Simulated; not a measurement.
# MgWSe2O (heterobilayer): band edges against the vacuum level

Aim: where the band edges of MgWSe2O (heterobilayer) lie below the vacuum, level by level.

Method: density functionals and G0W0, plane waves, PAW, Coulomb interaction cut off across the vacuum.

Report form: the programs' logs are mostly left out.

**1. Starting point**

The cell holds 5 atoms: 1 W, 2 Se, 1 Mg and 1 O. Cell: a = 3.257 Å, b = 3.257 Å, c = 35.800 Å, α = 90.0°, β = 90.0°, γ = 120.0°. Regions: layer 1 (WSe2), 3 atoms (1 W and 2 Se); layer 2 (MgO-hc), 2 atoms (1 Mg and 1 O). Vacuum lies along c.

The structure was relaxed with PBEsol-D3(BJ). The runs that relaxed it are not among those shown. Spin-orbit coupling is left out unless a step names it. The default PAW set here is soft_2. Its files were made with PBE. The Coulomb interaction is cut off across the vacuum.

**2. PBEsol, 6×6×1 mesh**

The cheap functional maps the bands first; the places of the edges decide which points the dearer methods must see.

This step: DFT, PBEsol, plane waves, PAW.

input.yaml reads:

```yaml
crystal:
  lattice:
    - [3.2572298394, 0.0, 0.0]
    - [-1.6286149197, 2.8208437869, 0.0]
    - [0.0, 0.0, 35.8]
  atoms:
    - { symbol: W, position: [0.3333333333, 0.6666666667, 0.4584223047] }
    - { symbol: Se, position: [0.6666666667, 0.3333333333, 0.505050868] }
    - { symbol: Se, position: [0.6666666667, 0.3333333333, 0.4116829868] }
    - { symbol: Mg, position: [0.6666666667, 0.3333333333, 0.5875681297] }
    - { symbol: O, position: [0.3333333333, 0.6666666667, 0.5883170132] }
  periodic: [true, true, false]
kpoints:
  mp_grid: { grid: [6, 6, 1] }
  band_path:
    path:
      - [0, 0, 0]
      - [0.5, 0, 0]
      - [0.3333333333333, 0.3333333333333, 0]
      - [0, 0, 0]
    npoints: 10
hamiltonian:
  xc: pbesol
scf:
  occupations: { method: fermi_dirac, width: 0.02 }
  n_extra_bands: 5
output:
  eigenvalues: true
  write_density: true
  write_potential: true
  elf: true
  volumetric_format: npy
```

The run is started by

```console
> dft run input.yaml --threads 4 --pin off --max-ram 17510MiB --backend cpu --events-out ev --progress --plain --runs-dir out
```

It took 7 s on 4 threads of Arm Neoverse V1, shared host; peak memory 0.71 GiB; 26 s of CPU time.

This step gave:

| Property | Result |
| --- | --- |
| filled bands | 31 |
| gap | 1.724 eV |
| valence top at | K |
| conduction bottom at | k = (0.167, 0.167, 0.000) |
| least direct gap | 1.737 eV |
| cell height | 35.8 Å |
| thickness between outer atoms | 6.323 Å |
| ionisation potential (top face) | 5.338 eV |
| electron affinity (top face) | 3.614 eV |

The gap is indirect, with the least direct gap 0.012 eV higher.

Table of planar mean of the electrostatic potential energy by height above the sheet's middle:

```csv
height above the sheet's middle (Å),planar mean of the electrostatic potential energy (eV)
-10.0,-0.0999
-9.5,-0.0998
-9.0,-0.0999
-8.5,-0.1000
-8.0,-0.0999
-7.5,-0.100
-7.0,-0.101
-6.5,-0.103
-6.0,-0.112
-5.5,-0.150
-5.0,-0.322
-4.5,-1.10
-4.0,-4.90
-3.5,-9.49
-3.0,-10.4
-2.5,-11.1
-2.0,-16.0
-1.5,-21.7
-1.0,-16.5
-0.5,-11.2
0.0,-10.5
0.5,-9.57
1.0,-5.10
1.5,-1.19
2.0,-1.35
2.5,-5.51
3.0,-18.0
3.5,-13.2
4.0,-2.64
4.5,-0.567
5.0,-0.0684
5.5,0.0576
6.0,0.0891
6.5,0.0971
7.0,0.0992
7.5,0.0997
8.0,0.0998
8.5,0.0999
9.0,0.0999
9.5,0.0999
10.0,0.0999
```

**3. HSE06, 6×6×1 mesh**

HSE06 mixes in a quarter of exact exchange at short range. Exchange couples all pairs of k points, which makes a full band path dear, so levels are read on the mesh and at chosen points.

This step: DFT, HSE06, plane waves, PAW.

Edit input.yaml of step 2 so:

```diff
@@ -16,11 +16,11 @@
     path:
-      - [0, 0, 0]
-      - [0.5, 0, 0]
-      - [0.3333333333333, 0.3333333333333, 0]
-      - [0, 0, 0]
-    npoints: 10
+      - [0.0, 0.0, 0.0]
+      - [0.5, 0.0, 0.0]
+      - [0.3333333333, 0.3333333333, 0.0]
+      - [0.1666666667, 0.1666666667, 0.0]
+    npoints: 1
 hamiltonian:
-  xc: pbesol
+  xc: hse06
 scf:
-  occupations: { method: fermi_dirac, width: 0.02 }
+  occupations: { method: fixed }
   n_extra_bands: 5
@@ -28,5 +28 @@
   eigenvalues: true
-  write_density: true
-  write_potential: true
-  elf: true
-  volumetric_format: npy
```

Run time: 1.9 min. Hardware: 4 threads; peak memory 5 GiB; 7.1 min of CPU time.

This step gave:

- gap: 2.225 eV
- valence top at: K
- conduction bottom at: K
- least direct gap: 2.225 eV
- cell height: 35.8 Å
- thickness between outer atoms: 6.323 Å
- ionisation potential (top face): 5.847 eV
- electron affinity (top face): 3.622 eV
- exact-exchange fraction: 0.25

The gap stands +0.50 eV against PBEsol, and the conduction bottom moves to (0.333, 0.333, 0.000).

**4. G0W0@PBEsol, 227 bands, 6×6×1 mesh**

G0W0 replaces the xc potential by the self-energy, built once from these orbitals. Only a window of levels is corrected, while the sums run over the empty bands that the input names.

This step: G0W0 on PBEsol, plane waves, PAW.

Edit input.yaml of step 3 so:

```diff
@@ -14,15 +14,11 @@
   mp_grid: { grid: [6, 6, 1] }
-  band_path:
-    path:
-      - [0.0, 0.0, 0.0]
-      - [0.5, 0.0, 0.0]
-      - [0.3333333333, 0.3333333333, 0.0]
-      - [0.1666666667, 0.1666666667, 0.0]
-    npoints: 1
 hamiltonian:
-  xc: hse06
+  xc: pbesol
 scf:
   occupations: { method: fixed }
-  n_extra_bands: 5
-output:
-  eigenvalues: true
+gw:
+  n_empty_bands: 196
+  ecut_chi: 41
+  qp_bands: [v2, c2]
+  qp_kpoints: band_edges
+  screening: { model: contour_deformation }
```

Run time: 69 s. Hardware: 4 threads; peak memory 2 GiB; 4.4 min of CPU time.

Numbers from this step:

```yaml
bands_summed: 227
plane_waves_in_the_screening_matrix: 199
g0w0_gap_on_the_mesh: 2.321 eV
k_of_the_valence_top: 0.3333, 0.3333, 0
k_of_the_conduction_bottom: 0.1667, 0.1667, 0
starting_gap_on_the_mesh: 1.725 eV
least_direct_g0w0_gap_on_the_computed_points: 2.512 eV
```

The gap on the mesh goes from 1.72 eV to 2.32 eV, a correction of +0.60 eV. Between the two edge states, bare exchange in place of the xc potential would open the gap by 4.42 eV, and correlation takes back 3.83 eV.

**5. G0W0@PBEsol, 516 bands, 6×6×1 mesh**

Bands and screening cutoff are moved together, since each hides the error of the other.

Edit input.yaml of step 4 so:

```diff
@@ -18,5 +18,6 @@
   occupations: { method: fixed }
+  convergence: { dr2_threshold: 1.0e-10 }
 gw:
-  n_empty_bands: 196
-  ecut_chi: 41
+  n_empty_bands: 485
+  ecut_chi: 75.0
   qp_bands: [v2, c2]
```

The job ended after 6.2 min (4 threads; peak memory 5.3 GiB; 24 min of CPU time).

Numbers from this step:

```
bands summed                                 : 516
plane waves in the screening matrix          : 459
G0W0 gap on the mesh                         : 2.352 eV
k of the valence top                         : 0.3333, 0.3333, 0
k of the conduction bottom                   : 0.1667, 0.1667, 0
starting gap on the mesh                     : 1.724 eV
least direct G0W0 gap on the computed points : 2.489 eV
```

Against the run with 6×6×1 mesh, 196 empty bands, screening to 41 eV, the gap moves by +0.03 eV.

**6. Edges on one scale**

Energies in eV below the vacuum level of the top face. Times are wall times on 4 threads of Arm Neoverse V1, shared host, good to a factor of about two.

```csv
level,mesh,ionisation potential,electron affinity,difference,time
PBEsol,6×6×1,5.34,3.61,1.72,7 s
HSE06,6×6×1,5.85,3.62,2.23,1.9 min
"G0W0@PBEsol, 227 bands",6×6×1,5.12,2.80,2.32,69 s
"G0W0@PBEsol, 516 bands",6×6×1,5.43,3.08,2.35,6.2 min
```

**7. Outcome**

```yaml
pbesol: IP 5.34 eV, EA 3.61 eV
hse06: IP 5.85 eV, EA 3.62 eV
g0w0_pbesol_516_bands_short_of_the_band_limit: IP 5.43 eV, EA 3.08 eV
estimated_g0w0_limit: IP 5.67 eV, EA 3.29 eV
known_limits: not at the basis limit; coarse mesh for a sheet; no spin-orbit coupling
```

From 227 to 516 bands the ionisation potential grows by +0.30 eV while the gap changes by +0.03 eV. A line in one over the bands estimates limits of 5.67 eV and 3.29 eV. Against PBEsol, G0W0 at that limit moves the valence edge by −0.33 eV and the conduction edge by +0.32 eV. The sheet has a dipole: the vacuum levels of its two faces differ (by 0.20 eV in one of the runs), so the bottom face's values shift. Absolute G0W0 levels, the valence edge above all, usually converge more slowly with bands than the gap, and all values hold for this one mesh. The mesh in the plane is coarse for a sheet; gap and any exciton binding can still move on denser ones. The many-body steps are scalar-relativistic: spin-orbit coupling is not in them.

[Paths, hosts, dates, memory and timing lines, banners, echoed tables and standing remarks are left out of the program output.]

[Logs are printed without paths, hosts, clocks, repeated set-up lines and the standing remarks that a program may print on its own settings, such as how far it seeks lower states.]

[Runs of the session that timed out or met a known fault of the program may be left out.]

[Cells called generated may have been cut or substituted from an entry of the Crystallography Open Database or the Materials Project.]

[Hosts, paths, dates, database ids (printed as entryN), source tags and the programs' standing remarks are cut or masked in the printed files.]
